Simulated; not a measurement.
## What LaLuN2 (built on the sites of a database entry of LaN) distorts into

Which phase does LaLuN2 (built on the sites of a database entry of LaN) fall into along its unstable mode, and how much energy does it gain?

Program: an electronic-structure code. Level of theory: DFT PBEsol, scalar-relativistic, plane waves, PAW. Results are calculated unless marked as measured.

The structure was built from a prototype and need not be the compound's stable phase.

## Step 1: The structure

Symmetry: P4mm, No. 99, tetragonal system. Conventional cell: a = 4.271 Å, b = 4.271 Å, c = 3.544 Å, α = 90.00°, β = 90.00°, γ = 90.00°. Nearest to Lu lie 4 N at 2.23 Å. Nearest to La lie 4 N at 2.41 Å. Nearest to N lie 2 Lu at 2.23 Å and 2 La at 2.41 Å. Farther neighbours and most contacts between anions are not listed.

## Step 2: Response at finite wavevector

The cell comes from relaxations at this level that are not shown. Stability and thermal properties need the whole zone. Linear response on a 2×2×2 q mesh gives force constants as far as a supercell of that size would, and the tensors from the zone-centre run are typed in so that the long-range dipole term is interpolated apart.

The input, input.yaml:

```yaml
crystal:
  lattice:
    - [4.2711669092, 0.0, 0.0]
    - [0.0, 4.2711669092, 0.0]
    - [0.0, 0.0, 3.5439062354]
  atoms:
    - { symbol: Lu, position: [0.5, 0.0, 0.2184019494] }
    - { symbol: La, position: [0.0, 0.5, 0.715326591] }
    - { symbol: "N", position: [0.5, 0.5, 0.0331357298] }
    - { symbol: "N", position: [0.0, 0.0, 0.0331357298] }
kpoints:
  mp_grid: { grid: [8, 8, 8] }
hamiltonian:
  xc: pbesol
scf:
  occupations: { method: fixed }
output:
  eigenvalues: true
phonons:
  method: dfpt
  qmesh: [2, 2, 2]
  temperatures: { t_max: 1000, t_step: 50 }
  qpath:
    path:
      - [[0.0, 0.0, 0.0], [0.0, 0.5, 0.0], [0.5, 0.5, 0.0], [0.0, 0.0, 0.0], [0.0, 0.0, 0.5], [0.0, 0.5, 0.5], [0.5, 0.5, 0.5], [0.0, 0.0, 0.5]]
      - [[0.0, 0.5, 0.0], [0.0, 0.5, 0.5]]
      - [[0.5, 0.5, 0.0], [0.5, 0.5, 0.5]]
    npoints: 10
  non_analytic_term:
    high_frequency_dielectric_tensor: [[14.0193, 0.0, 0.0], [0.0, 14.0193, 0.0], [0.0, 0.0, 8.0407]]
    born_effective_charges:
      - { species: Lu, tensor: [[5.029, 0.0, 0.0], [0.0, 5.029, 0.0], [0.0, 0.0, 1.6252]] }
      - { species: La, tensor: [[4.2884, 0.0, 0.0], [0.0, 4.2884, 0.0], [0.0, 0.0, 2.9649]] }
      - { species: "N", tensor: [[-4.613, 0.0, 0.0], [0.0, -4.7044, 0.0], [0.0, 0.0, -2.295]] }
      - { species: "N", tensor: [[-4.7044, 0.0, 0.0], [0.0, -4.613, 0.0], [0.0, 0.0, -2.295]] }
    source: "zone-centre run at this cell"
```

On the command line:

```sh
$ dft run input.yaml --threads 8 --pin off --max-ram 14336MiB --backend cpu --events-out ev --progress --plain --runs-dir out
```

Numbers of over 12 decimals in the logs are rounded to 6 here.

Output:

```text
Warning: phonons: the dynamical matrix that this run interpolates holds no multipole term above the dipole-dipole one, and a site of this crystal is no centre of inversion, so its interpolated transverse optical and acoustic branches and sound speeds can stay off near Gamma, and the density of states and the thermodynamics with them. What a run solves at a wave vector of phonons.qpoints, Gamma apart, where the deck admits one, is free of this, and under fd what a larger phonons.supercell samples
Engine: dft, x86_64-unknown-linux-gnu
Pseudopotentials: kind: paw
Pseudopotential: Lu, paw, valence charge 25, recommended cutoff 420 eV (normal), Lu.paw
Pseudopotential: La, paw, valence charge 11, recommended cutoff 420 eV (normal), La.paw
Pseudopotential: N, paw, valence charge 5, recommended cutoff 420 eV (normal), N.paw
Functional definition: PBEsol
  exchange = pbesol_x
  correlation = pbesol_c
Crystal: 4 atoms, lattice volume = 64.651 Å³
Basis set: ecut = 420 eV, 1259 PW (Γ), exchange–correlation on 60×60×48 points (8 copies of the dense FFT grid, shifted against one another)
Bands: 28, of which v1, the nominal top of the filled ones, is band 23 counted from 1 (22 counted from 0)
Symmetry: 8 space group operations
k-points: 75 of 512 (time reversal used)
Non-local potential: Lu, projectors of the file, l = 0: 3, l = 1: 2, l = 2: 2, l = 3: 3
Non-local potential: La, projectors of the file, l = 0: 3, l = 1: 2, l = 2: 2, l = 3: 3
Non-local potential: N, projectors of the file, l = 0: 2, l = 1: 2, l = 2: 1
PAW form: soft (Blöchl's): semilocal exchange-correlation on the pseudo side does not see the compensation charge
PAW frozen core: Lu, regenerated for the run's functional, and the local potential with it (the file was generated under x = pbe(κ = 0.804, μ = 0.219515), c = pbe(β = 0.066725))
PAW frozen core: La, regenerated for the run's functional, and the local potential with it (the file was generated under x = pbe(κ = 0.804, μ = 0.219515), c = pbe(β = 0.066725))
PAW frozen core: N, regenerated for the run's functional, and the local potential with it (the file was generated under x = pbe(κ = 0.804, μ = 0.219515), c = pbe(β = 0.066725))
PAW one-centre angular grid: Lu, 590 points (default); XC on 64 Gauss nodes
PAW one-centre angular grid: La, 590 points (default); XC on 64 Gauss nodes
PAW one-centre angular grid: N, 110 points (default); XC on 64 Gauss nodes
Initial density: superposition of atomic densities (neutral atoms: chi_scale 0, normalization atom), corrected by the library's trained network
Initial wavefunctions: pseudopotential atomic-orbital guess
Functional: x = pbesol(κ = 0.804, μ = 0.123457), c = pbesol(β = 0.046)
SCF iter   1: F=—  HF=-21534.873857 eV  |F-HF|=—  |Δ(HF+E_count)|=         —  Δρ=1.24e-2  dr2=1.02e-1  ethr=1.77e-3  ⟨swp⟩=5.4  Hψ=9000  notcnv=0  defer=143
preconditioner: auto → Resta (q_TF=auto, 2.578 Å⁻¹)  ε∞=7.5  [insulator: Δε(μ)=0.486 eV  Ē_g=11.720 eV  n_scr=18 (ndim 8)  ℏωp=29.9 eV  f_vac=0.000  ε∞_Penn≈7.5]
SCF iter   2: F=—  HF=-21534.851392 eV  |F-HF|=—  |Δ(HF+E_count)|=   2.25e-2  Δρ=3.92e-3  dr2=8.63e-3  ethr=2.21e-4  ⟨swp⟩=3.3  Hψ=4743  notcnv=0  defer=221
SCF iter   3: F=—  HF=-21534.850439 eV  |F-HF|=—  |Δ(HF+E_count)|=   9.52e-4  Δρ=2.21e-3  dr2=2.71e-3  ethr=1.88e-5  ⟨swp⟩=2.6  Hψ=2867  notcnv=0  defer=222
SCF iter   4: F=—  HF=-21534.850311 eV  |F-HF|=—  |Δ(HF+E_count)|=   1.28e-4  Δρ=6.88e-4  dr2=2.76e-4  ethr=5.90e-6  ⟨swp⟩=3.8  Hψ=3988  notcnv=0  defer=223
SCF iter   5: F=—  HF=-21534.850166 eV  |F-HF|=—  |Δ(HF+E_count)|=   1.45e-4  Δρ=3.29e-4  dr2=5.56e-5  ethr=6.01e-7  ⟨swp⟩=3.0  Hψ=5058  notcnv=0  defer=223
SCF iter   6: F=—  HF=-21534.850148 eV  |F-HF|=—  |Δ(HF+E_count)|=   1.85e-5  Δρ=1.19e-4  dr2=1.03e-5  ethr=1.21e-7  ⟨swp⟩=2.3  Hψ=4020  notcnv=0  defer=196
SCF iter   7: F=—  HF=-21534.850147 eV  |F-HF|=—  |Δ(HF+E_count)|=   4.60e-7  Δρ=2.74e-5  dr2=4.71e-7  ethr=2.23e-8  ⟨swp⟩=2.4  Hψ=3606  notcnv=0  defer=113
SCF iter   8: F=—  HF=-21534.850147 eV  |F-HF|=—  |Δ(HF+E_count)|=   4.72e-7  Δρ=8.27e-6  dr2=4.05e-8  ethr=1.02e-9  ⟨swp⟩=2.1  Hψ=3677  notcnv=0  defer=81
SCF iter   9: F=—  HF=-21534.850147 eV  |F-HF|=—  |Δ(HF+E_count)|=   6.37e-9  Δρ=1.50e-6  dr2=1.07e-9  ethr=8.81e-11  ⟨swp⟩=2.6  Hψ=4641  notcnv=0  defer=81
SCF iter  10: F=—  HF=-21534.850147 eV  |F-HF|=—  |Δ(HF+E_count)|=  4.37e-11  Δρ=3.68e-7  dr2=5.56e-11  ethr=2.32e-12  ⟨swp⟩=2.6  Hψ=3988  notcnv=0  defer=81
SCF iter  11: F=-21534.850147 eV  HF=-21534.850147 eV  |F-HF|=7.28e-12  |Δ(HF+E_count)|=  7.28e-12  Δρ=1.48e-7  dr2=8.97e-12  ethr=1.00e-12  ⟨swp⟩=16.8  Hψ=18008  notcnv=0
SCF 1 converged in 11 iterations: F = -21534.850147 eV  dr2 = 8.97e-12
  greatest PAW one-centre occupation: 0.998 electrons in one spin orbital (limit 2), on the Lu atom at site 0 (counted from 0), in its partial waves of l = 0
NSCF: frozen V_eff on 75 k-points
NSCF: frozen V_eff on 125 k-points
DFPT response loops at q = (0, 0, 0) (fractional): preconditioner auto → Resta (q_TF=auto, 2.578 Å⁻¹)  ε∞=10.3 (no band partly filled); β = 1.00, the filter's whole step (`scf.mixing.beta` (0.50) is not read by the response loops at its default; to damp them type it under 1.00, their step now; it binds the ground state too); Broyden in place of MSR1
NSCF: frozen V_eff on 250 k-points
DFPT response loops at q = (0, 0, -0.5) (fractional): mixed as the last ones told, above
NSCF: frozen V_eff on 250 k-points
DFPT response loops at q = (0, -0.5, 0) (fractional): mixed as the last ones told, above
NSCF: frozen V_eff on 250 k-points
DFPT response loops at q = (0, -0.5, -0.5) (fractional): mixed as the last ones told, above
NSCF: frozen V_eff on 250 k-points
DFPT response loops at q = (-0.5, -0.5, 0) (fractional): mixed as the last ones told, above
NSCF: frozen V_eff on 250 k-points
DFPT response loops at q = (-0.5, -0.5, -0.5) (fractional): mixed as the last ones told, above
SCF converged after 11 iterations
Free energy (F): -21534.850147 eV
Harris-Foulkes:  -21534.850147 eV  (|F-HF|=7.28e-12)
Internal energy: -21534.850147 eV  (E = F + TS)
E sigma→0 (E₀):  -21534.850147 eV
Fermi energy:    13.669528 eV
--- Per-component energies (eV) ---
  E_band       = 91.730294
  E_kinetic    = 876.174450
  E_local      = -7768.095885  (includes V_loc(G=0)·N_el)
  E_nonlocal   = 770.902599
  E_hartree    = 3264.197953
  E_xc         = -477.343892
  E_vxc        = -561.358474  (∫ρ·V_xc dr)
  E_paw        = -12828.979486  (= ΣΔE_a)
  E_vpaw       = 245.711501  (= ΣTr[D̂ρ^β])
  E_aug_tail   = 0.000200  (compensation charges beyond the density's cutoff)
  E_ewald      = -5373.123960
  E_core_change = 1.417875  (= ΣΔE_core)
  E_smearing   = -0.000000  (= −TS)
  E_closure    = -0.000000  (closes the sum)
  Σ components = -21534.850147   (vs F -21534.850147, Δ=0.00e0)
--- Band table (eV; the first three rows and the last of 75) ---
  k-point 0: bands = [... 19 lower, 11.9860, 12.5523, 13.5394, 13.5394, 14.2300, 15.4067, 16.8628, 17.1509, ... 1 higher]
  k-point 1: bands = [... 19 lower, 11.8398, 12.1824, 13.3676, 13.3676, 14.5221, 15.5295, 17.0587, 17.3676, ... 1 higher]
  k-point 2: bands = [... 19 lower, 11.4834, 11.4834, 13.0345, 13.0345, 15.4685, 15.8658, 17.6067, 17.6667, ... 1 higher]
  k-point 74: bands = [... 19 lower, 11.9674, 12.0329, 12.0501, 12.7120, 14.6923, 17.1191, 17.1191, 17.5205, ... 1 higher]
--- Phonons (Γ-DFPT): 7 representative perturbations + reference (Σ response iterations 24) ---
  ASR residual: 5.475e-5 → 0.000e0 eV/Å²; symmetrization residual: 1.010e-6 eV/Å²
  ASR residual per site (eV/Å²): 5.48e-5 2.76e-5 2.59e-5 2.59e-5
  Γ frequencies (cm⁻¹): 0.00 0.00 0.00 146.07 159.76 159.76 195.18 322.06 322.06 346.92 494.83 494.83
--- Phonons (arbitrary-q DFPT): 6 irreducible q on the 2×2×2 mesh ---
  q = [0.0000, 0.0000, 0.0000] (star 1, of the zone-centre solve; hermiticity 1.95e-7, symmetrization 1.93e-12): -0.00 -0.00 0.00 146.07 159.76 159.76 195.18 322.06 322.06 346.92 494.83 494.83
  q = [0.0000, 0.0000, -0.5000] (star 1, 7 solved perturbations in 775 linear systems a pass and spin channel, the states on 125 of 512 k-point pairs; hermiticity 4.69e-4, symmetrization 4.25e-5): 57.68 57.68 97.19 123.69 123.69 187.26 318.70 347.47 347.47 477.88 495.98 495.98
  q = [0.0000, -0.5000, 0.0000] (star 2, 12 solved perturbations on 125 of 512 k-point pairs; hermiticity 1.33e-7, symmetrization 1.25e-13): 24.42 39.80 116.27 128.14 151.01 154.64 243.89 280.35 397.75 450.14 526.73 587.24
  q = [0.0000, -0.5000, -0.5000] (star 2, 12 solved perturbations on 125 of 512 k-point pairs; hermiticity 3.24e-4, symmetrization 2.92e-5): 84.41 93.10 106.48 112.62 174.65 186.96 340.96 371.00 418.02 445.55 469.13 569.69
  q = [-0.5000, -0.5000, 0.0000] (star 1, 7 solved perturbations in 775 linear systems a pass and spin channel, the states on 125 of 512 k-point pairs; hermiticity 1.82e-7, symmetrization 4.47e-12): -81.83 -81.83 105.02 118.45 195.41 195.41 233.04 233.04 341.62 415.93 585.65 627.93
  q = [-0.5000, -0.5000, -0.5000] (star 1, 7 solved perturbations in 775 linear systems a pass and spin channel, the states on 125 of 512 k-point pairs; hermiticity 2.62e-4, symmetrization 2.58e-5): 127.53 127.53 148.47 162.88 162.88 180.76 277.90 277.90 318.21 408.08 536.03 628.24
  sum rule: each row above includes the acoustic sum rule's correction from the zone centre's row sums; it moved no ω² by more than (0.71 cm⁻¹)²
  mesh force constants: q→R imaginary residual 0.00e0; ASR residual 5.475e-5 → 0.000e0 eV/Å²; symmetrization residual 1.066e-14 eV/Å²
  interpolated dispersion: 94 rows × 12 modes
  density of states and harmonic sums: on the 16×16×18 q-mesh, interpolated from the force constants of a 2×2×2 supercell (with the dipole–dipole term of supplied tensors)
  largest difference from the sums on the solved wave vectors: F 4.84e-2 eV, S 7.15e-5 and C_V 2.25e-5 eV/K
  zero-point energy: 0.197576 eV/cell   skipped modes (ω ≤ 0): 179, of them read as no rigid motion or as one in doubt: 176 (3.598e-1 modes/cell left out, lowest -81.83 cm⁻¹)   left out of the sums: 3.00e-2 of the cell's modes: C_V's classical limit lies that fraction below 3 k_B per atom; for a crystal, a wire or a layer, F and S can be off by more, and a phonons.interpolated_qmesh denser along its periods is the remedy for the sampling
```

Run time: 2.6 min. Hardware: 8 threads of Intel Xeon Platinum 8259CL at 2.50GHz (Skylake/Cascade Lake), shared host; peak memory 1.2 GiB.

This step gave:

| Quantity | Value |
| --- | --- |
| gap on the k-mesh | 0.5605 eV |
| volume per atom | 16.16 Å³ |
| sum-rule residual before enforcement | 5.48e-5 eV/Å² |
| lowest frequency on the path | -81.83 cm⁻¹ |
| point group | 4mm |
| highest frequency on the path or at a solved wavevector | 628.2 cm⁻¹ |
| highest optical mode at the zone centre (no LO-TO term) | 494.8 cm⁻¹ |
| lowest optical zone-centre mode | 146.1 cm⁻¹ |
| lowest mode on the q mesh (acoustic modes at Γ apart) | -81.83 cm⁻¹ |

Frequencies (cm⁻¹) solved at each irreducible wavevector; negative means imaginary. Frequencies by wavevector, by row:

```
q in reciprocal lattice units  star  mode 1  mode 2  mode 3  mode 4  mode 10  mode 11  mode 12
                        0 0 0     1       0       0       0   146.1    346.9    494.8    494.8
                     0 0 -0.5     1    57.7    57.7    97.2   123.7    477.9      496      496
                     0 -0.5 0     2    24.4    39.8   116.3   128.1    450.1    526.7    587.2
                  0 -0.5 -0.5     2    84.4    93.1   106.5   112.6    445.6    469.1    569.7
                  -0.5 -0.5 0     1   -81.8   -81.8     105   118.5    415.9    585.6    627.9
               -0.5 -0.5 -0.5     1   127.5   127.5   148.5   162.9    408.1      536    628.2
```

Interpolated from a 2×2×2 q mesh, rough between the solved points, with the LO-TO term (at Γ the limit along the path; where Γ stands inside the path, tables give the limit on arrival). Phonon branches along the path, in cm⁻¹:

```csv
point,branch 1,branch 2,branch 3,branch 4,branch 9,branch 10,branch 11,branch 12
Γ,0,0,0,146,347,479,495,550
halfway,-16,56,73,143,353,479,504,569
X,24,40,116,128,398,450,527,587
halfway,-62,-59,106,118,364,433,561,608
M,-82,-82,105,118,342,416,586,628
halfway,-64,-34,116,128,350,458,537,591
Γ,0,0,0,146,347,479,495,550
halfway,33,33,70,144,335,462,495,495
Z,58,58,97,124,348,478,496,496
halfway,83,83,89,121,423,435,480,529
R,84,93,106,113,418,446,469,570
halfway,106,112,127,134,360,428,514,600
A,128,128,148,163,318,408,536,628
halfway,91,101,107,143,389,453,486,565
Z,58,58,97,124,348,478,496,496
jump to X,24,40,116,128,398,450,527,587
halfway,65,80,112,120,408,448,498,578
R,84,93,106,113,418,446,469,570
jump to M,-82,-82,105,118,342,416,586,628
halfway,73,73,128,152,330,412,561,628
A,128,128,148,163,318,408,536,628
```

Symmetry leaves 6 wavevectors to solve. The lowest mode among them, the acoustic zeros apart, lies at q = (-0.5, -0.5, 0) and is imaginary, 81.8i cm⁻¹, so the energy falls along it.

## Step 3: The mode frozen in, largest atomic shift 0 Å

The mode followed lies at q = (-0.5, -0.5, 0) with frequency 81.8i cm⁻¹ and is 2-fold degenerate, the softest among the wavevectors solved. At small amplitude the distorted cell has space group no. 35 by a symmetry search on the positions. The undistorted cell that holds it gives the zero of energy on the same k mesh.

System of this step: LaLuN2 (built on the sites of a database entry of LaN). It takes space group P4mm (No. 99, tetragonal). The conventional cell has a = 4.271 Å, b = 4.271 Å, c = 3.544 Å, α = 90.00°, β = 90.00°, γ = 90.00°. Nearest to Lu lie 4 N at 2.23 Å. La has 4 N at 2.41 Å nearest. N has 2 Lu at 2.23 Å and 2 La at 2.41 Å nearest. Farther neighbours and most contacts between anions are not listed.

The input, input.yaml:

```yaml
crystal:
  lattice:
    - [0.0, 0.0, -3.5439062354]
    - [-4.2711669092, -4.2711669092, 0.0]
    - [-4.2711669092, 4.2711669092, 0.0]
  atoms:
    - { symbol: Lu, position: [0.7815980506, 0.25, 0.25] }
    - { symbol: Lu, position: [0.7815980506, 0.75, 0.75] }
    - { symbol: La, position: [0.284673409, 0.75, 0.25] }
    - { symbol: La, position: [0.284673409, 0.25, 0.75] }
    - { symbol: "N", position: [0.9668642702, 0.0, 0.5] }
    - { symbol: "N", position: [0.9668642702, 0.5, 0.0] }
    - { symbol: "N", position: [0.9668642702, 0.0, 0.0] }
    - { symbol: "N", position: [0.9668642702, 0.5, 0.5] }
kpoints:
  mp_grid: { grid: [8, 6, 6] }
hamiltonian:
  xc: pbesol
scf:
  occupations: { method: gaussian, width: 0.02 }
output:
  forces: true
  stress: true
  eigenvalues: true
```

Output:

```text
[...]
Crystal: 8 atoms, lattice volume = 129.302 Å³
Basis set: ecut = 420 eV, 2551 PW (Γ), exchange–correlation on 48×90×90 points (8 copies of the dense FFT grid, shifted against one another)
Bands: 56, of which v1, the nominal top of the filled ones, is band 46 counted from 1 (45 counted from 0)
Symmetry: 16 space group operations
[...]
k-points: 50 of 288 (time reversal used)
[...]
k-point 0: bands = [... 42 lower, 12.7426, 12.7426, 13.5397, 13.5397, 14.2300, 14.4856, 15.4068, 16.3042, ... 5 higher]
  k-point 1: bands = [... 42 lower, 12.5814, 12.9002, 12.9250, 13.6189, 14.5842, 14.6083, 15.7483, 16.0430, ... 5 higher]
  k-point 2: bands = [... 42 lower, 12.3018, 12.3172, 13.2639, 13.6868, 14.8421, 14.8634, 15.9432, 16.3295, ... 5 higher]
  k-point 49: bands = [... 42 lower, 11.8624, 11.8624, 12.7026, 12.7026, 16.5136, 16.5136, 16.6737, 16.6737, ... 5 higher]
[key lines of the parts left out:]
SCF converged after 9 iterations
Free energy (F): -43069.699911 eV
Fermi energy:    13.958874 eV
P = ⅓ Tr σ = -0.0060 GPa (-0.060 kbar)
```

It took 7 s on 8 threads; peak memory 0.82 GiB.

Numbers from this step:

| Item | Value |
| --- | --- |
| pressure | -0.006020 GPa |
| gap on the k-mesh | 0.5432 eV |
| energy from the undistorted cell | 0 meV/atom |

At this level the gap is 0.54 eV on the k-mesh of the self-consistent run, which can miss the band edges.

## Step 4: The mode frozen in, largest atomic shift 0.6 Å

The atoms are moved along the unstable eigenvector, the largest shift by 0.6 Å, with the cell fixed.

input.yaml, the sections that differ from step 3:

```yaml
crystal:
  lattice:
    - [0.0, 0.0, -3.5439062354]
    - [-4.2711669092, -4.2711669092, 0.0]
    - [-4.2711669092, 4.2711669092, 0.0]
  atoms:
    - { symbol: Lu, position: [0.7815980506, 0.2713942747, 0.2713942747] }
    - { symbol: Lu, position: [0.7815980506, 0.7286057253, 0.7286057253] }
    - { symbol: La, position: [0.284673409, 0.7764869351, 0.2235130649] }
    - { symbol: La, position: [0.284673409, 0.2235130649, 0.7764869351] }
    - { symbol: "N", position: [0.9668642702, 0.0, 0.5] }
    - { symbol: "N", position: [0.9668642702, 0.5, 0.0] }
    - { symbol: "N", position: [0.7975595651, 0.0, 0.0] }
    - { symbol: "N", position: [1.1361689753, 0.5, 0.5] }
# kpoints, hamiltonian, scf, output: as in step 3
```

Output:

```text
[...]
Crystal: 8 atoms, lattice volume = 129.302 Å³
Basis set: ecut = 420 eV, 2551 PW (Γ), exchange–correlation on 48×90×90 points (8 copies of the dense FFT grid, shifted against one another)
Bands: 56, of which v1, the nominal top of the filled ones, is band 46 counted from 1 (45 counted from 0)
Symmetry: 4 space group operations
[...]
k-points: 65 of 288 (time reversal used)
[...]
k-point 0: bands = [... 42 lower, 12.7654, 12.9343, 13.1523, 13.3286, 14.4341, 15.3035, 15.5759, 15.9663, ... 4 higher]
  k-point 1: bands = [... 42 lower, 12.6460, 12.7868, 13.0101, 13.3540, 14.7478, 15.1666, 15.8796, 15.9407, ... 4 higher]
  k-point 2: bands = [... 42 lower, 12.3396, 12.5157, 12.9731, 13.4591, 15.0157, 15.1031, 15.9455, 16.1112, ... 4 higher]
  k-point 64: bands = [... 42 lower, 11.9557, 12.2104, 12.7273, 12.8159, 15.3829, 16.5545, 16.6254, 16.7216, ... 4 higher]
[key lines of the parts left out:]
SCF converged after 10 iterations
Free energy (F): -43070.036873 eV
Fermi energy:    13.917047 eV
P = ⅓ Tr σ = -1.4002 GPa (-14.002 kbar)
```

Elapsed: 9.2 s, on 8 threads; peak memory 0.88 GiB.

Numbers from this step:

- pressure: -1.400 GPa
- gap on the k-mesh: 0.7519 eV
- energy from the undistorted cell: -42.12 meV/atom

The energy, extrapolated to zero smearing, is -42.12 meV/atom against the undistorted cell.

The run ends at a pressure of -1.40 GPa, with forces up to 0.85 eV/Å.

[end of part 1 of 3]

[Logs are printed without paths, hosts, clocks, repeated set-up lines and the standing remarks that a program may print on its own settings, such as how far it seeks lower states.]

[Hosts, paths, dates, database ids (printed as entryN), source tags and the programs' standing remarks are cut or masked in the printed files.]
